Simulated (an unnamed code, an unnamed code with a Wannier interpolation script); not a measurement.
## Settings in Wannier-interpolated G0W0: RbCaH3 (Pm-3m)

How do the Wannier model and the GW settings move the interpolated bands of RbCaH3 (Pm-3m)?

Program: the unnamed code. Level of theory: maximally localised Wannier functions, LDA, plane waves, PAW. Results are calculated unless marked as measured.

### Step 1. Starting point

Symmetry: Pm-3m, No. 221, cubic system. The conventional cell has a = 4.547 Å, b = 4.547 Å, c = 4.547 Å, α = 90.00°, β = 90.00°, γ = 90.00°. Rb has 12 H at 3.22 Å nearest. Nearest to Ca lie 6 H at 2.27 Å. Nearest to H lie 2 Ca at 2.27 Å and 8 H at 3.22 Å and 4 Rb at 3.22 Å. Farther neighbours are not listed.

The cell and positions come from the Crystallography Open Database and are kept as given unless a step says otherwise. The default PAW set here is soft_2. Its files were made with PBE.

### Step 2. Wannier model on 8×8×8

Localised functions give a small Hamiltonian that interpolates between mesh points at no cost.

The input, input.yaml:

```yaml
crystal:
  lattice:
    - [4.547, 0.0, 0.0]
    - [0.0, 4.547, 0.0]
    - [0.0, 0.0, 4.547]
  atoms:
    - { symbol: Rb, position: [0.0, 0.0, 0.0] }
    - { symbol: Ca, position: [0.5, 0.5, 0.5] }
    - { symbol: H, position: [0.0, 0.5, 0.5] }
    - { symbol: H, position: [0.5, 0.0, 0.5] }
    - { symbol: H, position: [0.5, 0.5, 0.0] }
kpoints:
  mp_grid: { grid: [4, 4, 4] }
hamiltonian:
  xc: lda
scf:
  occupations: { method: fixed }
  n_extra_bands: 50
output:
  wannier:
    kmesh: [8, 8, 8]
    projections:
      - { species: Ca, l: s, shell: 4 }
      - { species: H, l: s, shell: 1 }
      - { species: Rb, l: s, shell: 5 }
    minimise: true
    write_hr: true
    seedname: w
    conv_tol: 1.0e-07
    max_iter: 4000
    disentanglement:
      window: [-1.14, 19.08]
      frozen_window: [-1.14, 5.95]
      conv_tol: 1.0e-08
```

Started as:

```
$ dft run input.yaml --threads 4 --pin off --max-ram 18432MiB --backend cpu --events-out ev --progress --plain --runs-dir out
```

Numbers of over 12 decimals in the logs are rounded to 6 here.

Output:

```text
scf.n_extra_bands = 50 over 11 filled bands (N_el = 22.0): the run solves 61 bands
Engine: dft, aarch64-unknown-linux-gnu
Pseudopotentials: kind: paw
Pseudopotential: Rb, paw, valence charge 9, recommended cutoff 420 eV (normal), Rb.paw
Pseudopotential: Ca, paw, valence charge 10, recommended cutoff 420 eV (normal), Ca.paw
Pseudopotential: H, paw, valence charge 1, recommended cutoff 420 eV (normal), H.paw
Functional definition: SPW92
  exchange = slater_x
  correlation = pw_c
Crystal: 5 atoms, lattice volume = 94.010 Å³
Basis set: ecut = 420 eV, 1839 PW (Γ)
Bands: 61, of which v1, the nominal top of the filled ones, is band 11 counted from 1 (10 counted from 0)
Symmetry: 48 space group operations
Space group: Pm-3m (ITA 221), of the structure as read, at distance tolerance 4.5e-5 Å
k-points: 10 of 64
Non-local potential: Rb, projectors of the file, l = 0: 3, l = 1: 2, l = 2: 2
Non-local potential: Ca, projectors of the file, l = 0: 3, l = 1: 2, l = 2: 2
Non-local potential: H, projectors of the file, l = 0: 2, l = 1: 1
PAW form: soft (Blöchl's): semilocal exchange-correlation on the pseudo side does not see the compensation charge
PAW frozen core: Rb, regenerated for the run's functional, and the local potential with it (the file was generated under x = pbe(κ = 0.804, μ = 0.219515), c = pbe(β = 0.066725))
PAW frozen core: Ca, regenerated for the run's functional, and the local potential with it (the file was generated under x = pbe(κ = 0.804, μ = 0.219515), c = pbe(β = 0.066725))
PAW one-centre angular grid: Rb, 110 points (default); XC on 64 Gauss nodes
PAW one-centre angular grid: Ca, 110 points (default); XC on 64 Gauss nodes
PAW one-centre angular grid: H, 110 points (default); XC on 64 Gauss nodes
Initial density: superposition of atomic densities (neutral atoms: chi_scale 0, normalization atom), corrected by the library's trained network
Initial wavefunctions: pseudopotential atomic-orbital guess
Functional: x = slater, c = lda
SCF iter   1: F=—  HF=-4992.321702 eV  |F-HF|=—  |Δ(HF+E_count)|=         —  Δρ=1.08e-2  dr2=9.79e-2  ethr=1.77e-3  ⟨swp⟩=4.8  Hψ=2257  notcnv=0  defer=458
preconditioner: auto → Resta (q_TF=auto, 2.142 Å⁻¹)  ε∞=1.3  [insulator: Δε(μ)=2.760 eV  Ē_g=24.307 eV  n_scr=18 (ndim 8)  ℏωp=13.3 eV  f_vac=0.000  ε∞_Penn≈1.3]
SCF iter   2: F=—  HF=-4992.289886 eV  |F-HF|=—  |Δ(HF+E_count)|=   3.18e-2  Δρ=3.24e-3  dr2=8.15e-3  ethr=4.45e-4  ⟨swp⟩=1.0  Hψ=710  notcnv=0  defer=437
SCF iter   3: F=—  HF=-4992.287208 eV  |F-HF|=—  |Δ(HF+E_count)|=   2.68e-3  Δρ=4.93e-4  dr2=1.20e-4  ethr=3.70e-5  ⟨swp⟩=2.0  Hψ=236  notcnv=0  defer=470
SCF iter   4: F=—  HF=-4992.287198 eV  |F-HF|=—  |Δ(HF+E_count)|=   9.98e-6  Δρ=8.67e-5  dr2=2.86e-6  ethr=5.47e-7  ⟨swp⟩=2.2  Hψ=281  notcnv=0  defer=440
SCF iter   5: F=—  HF=-4992.287200 eV  |F-HF|=—  |Δ(HF+E_count)|=   1.33e-6  Δρ=6.40e-6  dr2=3.08e-8  ethr=1.30e-8  ⟨swp⟩=2.1  Hψ=219  notcnv=0  defer=430
SCF iter   6: F=-4992.287200 eV  HF=-4992.287200 eV  |F-HF|=7.81e-10  |Δ(HF+E_count)|=   1.97e-9  Δρ=1.81e-6  dr2=1.80e-9  ethr=1.40e-10  ⟨swp⟩=11.5  Hψ=5062  notcnv=0
SCF 1 converged in 6 iterations: F = -4992.287200 eV  dr2 = 1.80e-9
[...]
NSCF: frozen V_eff on 38 k-points
the Wannier pass solved 38 of the 512 points of its mesh, and has the states at the others by symmetry: states obtained by the crystal's operations at points that were solved too leave a residual of 4.33e-13 eV (read by the count's bands and the next), within 5.56e-6 eV
SCF converged after 6 iterations
Free energy (F): -4992.287200 eV
Harris-Foulkes:  -4992.287200 eV  (|F-HF|=7.81e-10)
Internal energy: -4992.287200 eV  (E = F + TS)
E sigma→0 (E₀):  -4992.287200 eV
Fermi energy:    1.816937 eV
--- Per-component energies (eV) ---
  E_band       = -263.941780
  E_kinetic    = 507.691033
  E_local      = -1423.445531  (includes V_loc(G=0)·N_el)
  E_nonlocal   = 247.906737
  E_hartree    = 425.432267
  E_xc         = -289.776037
  E_vxc        = -339.666405  (∫ρ·V_xc dr)
  E_paw        = -3340.979524  (= ΣΔE_a)
  E_vpaw       = -107.288055  (= ΣTr[D̂ρ^β])
  E_aug_tail   = -0.003221  (compensation charges beyond the density's cutoff)
  E_ewald      = -1119.667348
  E_core_change = 0.554425  (= ΣΔE_core)
  E_smearing   = -0.000000  (= −TS)
  E_closure    = -0.000000  (closes the sum)
  Σ components = -4992.287200   (vs F -4992.287200, Δ=0.00e0)
--- Band table (eV; the first three rows and the last of 10) ---
  k-point 0: bands = [... 7 lower, -7.4934, -0.9890, 1.4524, 1.4524, 7.7174, 7.7174, 7.7174, 9.0294, ... 46 higher]
  k-point 1: bands = [... 7 lower, -7.4870, -0.4996, 1.4548, 1.5697, 7.4469, 7.4469, 7.7243, 7.8558, ... 46 higher]
  k-point 2: bands = [... 7 lower, -7.4806, 0.3015, 1.0873, 1.6989, 7.2321, 7.2321, 7.5067, 7.8343, ... 46 higher]
  k-point 9: bands = [... 7 lower, -7.6195, 1.6197, 1.6197, 1.6197, 6.0406, 6.0406, 6.0406, 7.2907, ... 46 higher]
Wannier search: line search 1 of at most 4000: gauge-dependent spread (as the search counts it) 18.2844254 Å², largest recent change 1.6e1 Å² and fall left 8.7e-1 Å² against conv_tol 1.0e-7 Å², 0 stops escaped
```

Run time: 15 s. Hardware: 4 threads of Arm Neoverse V1, shared host; peak memory 1.2 GiB; 55 s of CPU time.

This step gave:

```
gauge-invariant spread     : 18.32 Å²
diagonal spread            : 0.8399 Å²
off-diagonal spread        : 0.5325 Å²
total spread               : 19.70 Å²
least projectability       : 9.27e-7
localisation steps         : 23
disentanglement steps      : 257
r.m.s. interpolation error : 0.004233 eV
r.m.s. error near the gap  : 0.004394 eV
```

Near the gap the model misses directly solved bands by 4.4 meV r.m.s. and by 29 meV at most in the window tested. This tests the starting bands, not the corrections carried with them.

### Step 3. Wannier model on 4×4×4

input.yaml, as its differences from that of step 2:

```diff
@@ -20,3 +20,3 @@
   wannier:
-    kmesh: [8, 8, 8]
+    kmesh: [4, 4, 4]
     projections:
```

Output:

```text
scf.n_extra_bands = 50 over 11 filled bands (N_el = 22.0): the run solves 61 bands
Engine: dft, aarch64-unknown-linux-gnu
Pseudopotentials: kind: paw
Pseudopotential: Rb, paw, valence charge 9, recommended cutoff 420 eV (normal), Rb.paw
Pseudopotential: Ca, paw, valence charge 10, recommended cutoff 420 eV (normal), Ca.paw
Pseudopotential: H, paw, valence charge 1, recommended cutoff 420 eV (normal), H.paw
Functional definition: SPW92
  exchange = slater_x
  correlation = pw_c
Crystal: 5 atoms, lattice volume = 94.010 Å³
Basis set: ecut = 420 eV, 1839 PW (Γ)
Bands: 61, of which v1, the nominal top of the filled ones, is band 11 counted from 1 (10 counted from 0)
Symmetry: 48 space group operations
Space group: Pm-3m (ITA 221), of the structure as read, at distance tolerance 4.5e-5 Å
k-points: 10 of 64
Non-local potential: Rb, projectors of the file, l = 0: 3, l = 1: 2, l = 2: 2
Non-local potential: Ca, projectors of the file, l = 0: 3, l = 1: 2, l = 2: 2
Non-local potential: H, projectors of the file, l = 0: 2, l = 1: 1
PAW form: soft (Blöchl's): semilocal exchange-correlation on the pseudo side does not see the compensation charge
PAW frozen core: Rb, regenerated for the run's functional, and the local potential with it (the file was generated under x = pbe(κ = 0.804, μ = 0.219515), c = pbe(β = 0.066725))
PAW frozen core: Ca, regenerated for the run's functional, and the local potential with it (the file was generated under x = pbe(κ = 0.804, μ = 0.219515), c = pbe(β = 0.066725))
PAW one-centre angular grid: Rb, 110 points (default); XC on 64 Gauss nodes
[...]
SCF converged after 6 iterations
Free energy (F): -4992.287200 eV
Harris-Foulkes:  -4992.287200 eV  (|F-HF|=7.81e-10)
Internal energy: -4992.287200 eV  (E = F + TS)
E sigma→0 (E₀):  -4992.287200 eV
Fermi energy:    1.816937 eV
--- Per-component energies (eV) ---
  E_band       = -263.941780
  E_kinetic    = 507.691033
  E_local      = -1423.445531  (includes V_loc(G=0)·N_el)
  E_nonlocal   = 247.906737
  E_hartree    = 425.432267
  E_xc         = -289.776037
  E_vxc        = -339.666405  (∫ρ·V_xc dr)
  E_paw        = -3340.979524  (= ΣΔE_a)
  E_vpaw       = -107.288055  (= ΣTr[D̂ρ^β])
  E_aug_tail   = -0.003221  (compensation charges beyond the density's cutoff)
  E_ewald      = -1119.667348
  E_core_change = 0.554425  (= ΣΔE_core)
  E_smearing   = -0.000000  (= −TS)
  E_closure    = -0.000000  (closes the sum)
  Σ components = -4992.287200   (vs F -4992.287200, Δ=0.00e0)
--- Band table (eV; the first three rows and the last of 10) ---
  k-point 0: bands = [... 7 lower, -7.4934, -0.9890, 1.4524, 1.4524, 7.7174, 7.7174, 7.7174, 9.0294, ... 46 higher]
  k-point 1: bands = [... 7 lower, -7.4870, -0.4996, 1.4548, 1.5697, 7.4469, 7.4469, 7.7243, 7.8558, ... 46 higher]
  k-point 2: bands = [... 7 lower, -7.4806, 0.3015, 1.0873, 1.6989, 7.2321, 7.2321, 7.5067, 7.8343, ... 46 higher]
  k-point 9: bands = [... 7 lower, -7.6195, 1.6197, 1.6197, 1.6197, 6.0406, 6.0406, 6.0406, 7.2907, ... 46 higher]
Error: <dir> a combination of the trial orbitals is all but absent from the optimal subspace at ik = 42: its weight there is 1.1e-15 of the largest combination's or less, which the computation cannot tell from zero, so that the projections give no starting gauge (the trial orbitals are those of output.wannier.projections, and ik = 42 is k-point 43 of the .win and .amn files); move output.wannier.disentanglement.frozen_window, whose bands are always kept in the subspace
```

Run time: 3.6 s. Hardware: 4 threads; peak memory 0.38 GiB.

The run ended with an error after its SCF cycle had converged; no result of it is taken.

The program's message: “Error: <dir> a combination of the trial orbitals is all but absent from the optimal subspace at ik = 42: its weight there is 1.1e-15 of the largest combination's or less, which the computation cannot …”

### Step 4. A faulty Wannier input

input.yaml, as its differences from that of step 3:

```diff
@@ -31,4 +31,4 @@
     disentanglement:
-      window: [-1.14, 19.08]
-      frozen_window: [-1.14, 5.95]
+      window: [-1.14, 4.75]
+      frozen_window: [-1.14, 4.55]
       conv_tol: 1.0e-08
```

Output:

```text
scf.n_extra_bands = 50 over 11 filled bands (N_el = 22.0): the run solves 61 bands
Engine: dft, aarch64-unknown-linux-gnu
Pseudopotentials: kind: paw
Pseudopotential: Rb, paw, valence charge 9, recommended cutoff 420 eV (normal), Rb.paw
Pseudopotential: Ca, paw, valence charge 10, recommended cutoff 420 eV (normal), Ca.paw
Pseudopotential: H, paw, valence charge 1, recommended cutoff 420 eV (normal), H.paw
Functional definition: SPW92
  exchange = slater_x
  correlation = pw_c
Crystal: 5 atoms, lattice volume = 94.010 Å³
Basis set: ecut = 420 eV, 1839 PW (Γ)
Bands: 61, of which v1, the nominal top of the filled ones, is band 11 counted from 1 (10 counted from 0)
Symmetry: 48 space group operations
Space group: Pm-3m (ITA 221), of the structure as read, at distance tolerance 4.5e-5 Å
k-points: 10 of 64
Non-local potential: Rb, projectors of the file, l = 0: 3, l = 1: 2, l = 2: 2
Non-local potential: Ca, projectors of the file, l = 0: 3, l = 1: 2, l = 2: 2
Non-local potential: H, projectors of the file, l = 0: 2, l = 1: 1
PAW form: soft (Blöchl's): semilocal exchange-correlation on the pseudo side does not see the compensation charge
PAW frozen core: Rb, regenerated for the run's functional, and the local potential with it (the file was generated under x = pbe(κ = 0.804, μ = 0.219515), c = pbe(β = 0.066725))
PAW frozen core: Ca, regenerated for the run's functional, and the local potential with it (the file was generated under x = pbe(κ = 0.804, μ = 0.219515), c = pbe(β = 0.066725))
PAW one-centre angular grid: Rb, 110 points (default); XC on 64 Gauss nodes
[...]
NSCF: frozen V_eff on 13 k-points
the Wannier pass solved 13 of the 64 points of its mesh, and has the states at the others by symmetry: states obtained by the crystal's operations at points that were solved too leave a residual of 4.59e-13 eV (read by the count's bands and the next), within 4.17e-6 eV
SCF converged after 6 iterations
Free energy (F): -4992.287200 eV
Harris-Foulkes:  -4992.287200 eV  (|F-HF|=7.81e-10)
Internal energy: -4992.287200 eV  (E = F + TS)
E sigma→0 (E₀):  -4992.287200 eV
Fermi energy:    1.816937 eV
--- Per-component energies (eV) ---
  E_band       = -263.941780
  E_kinetic    = 507.691033
  E_local      = -1423.445531  (includes V_loc(G=0)·N_el)
  E_nonlocal   = 247.906737
  E_hartree    = 425.432267
  E_xc         = -289.776037
  E_vxc        = -339.666405  (∫ρ·V_xc dr)
  E_paw        = -3340.979524  (= ΣΔE_a)
  E_vpaw       = -107.288055  (= ΣTr[D̂ρ^β])
  E_aug_tail   = -0.003221  (compensation charges beyond the density's cutoff)
  E_ewald      = -1119.667348
  E_core_change = 0.554425  (= ΣΔE_core)
  E_smearing   = -0.000000  (= −TS)
  E_closure    = -0.000000  (closes the sum)
  Σ components = -4992.287200   (vs F -4992.287200, Δ=0.00e0)
--- Band table (eV; the first three rows and the last of 10) ---
  k-point 0: bands = [... 7 lower, -7.4934, -0.9890, 1.4524, 1.4524, 7.7174, 7.7174, 7.7174, 9.0294, ... 46 higher]
  k-point 1: bands = [... 7 lower, -7.4870, -0.4996, 1.4548, 1.5697, 7.4469, 7.4469, 7.7243, 7.8558, ... 46 higher]
  k-point 2: bands = [... 7 lower, -7.4806, 0.3015, 1.0873, 1.6989, 7.2321, 7.2321, 7.5067, 7.8343, ... 46 higher]
  k-point 9: bands = [... 7 lower, -7.6195, 1.6197, 1.6197, 1.6197, 6.0406, 6.0406, 6.0406, 7.2907, ... 46 higher]
Error: output.wannier: at mesh point 0 (counted from 0) output.wannier.disentanglement.window holds 3 states for 5 functions, beside 0 of inner shells that are left out. Raise the window's top, and output.wannier.disentanglement.top_band where it is typed. No Wannier file is written
```

Elapsed: 2.9 s, on 4 threads; peak memory 0.38 GiB.

The self-consistent loop converged; the step after it was not made. The program's words: output.wannier: at mesh point 0 (counted from 0) output.wannier.disentanglement.window holds 3 states for 5 functions, beside 0 of inner shells that are left out. Raise the window's top, and output.wannier.disentanglement.top_band where it is typed. No Wannier file is written

The fault put into this input: an outer window with too few states.

[end of part 1 of 2]

[Paths, hosts, dates, memory and timing lines, banners, echoed tables and standing remarks are left out of the program output.]

[Logs are printed without paths, hosts, clocks, repeated set-up lines and the standing remarks that a program may print on its own settings, such as how far it seeks lower states.]

[Runs of the session that timed out or met a known fault of the program may be left out.]

[Hosts, paths, dates, database ids (printed as entryN), source tags and the programs' standing remarks are cut or masked in the printed files.]
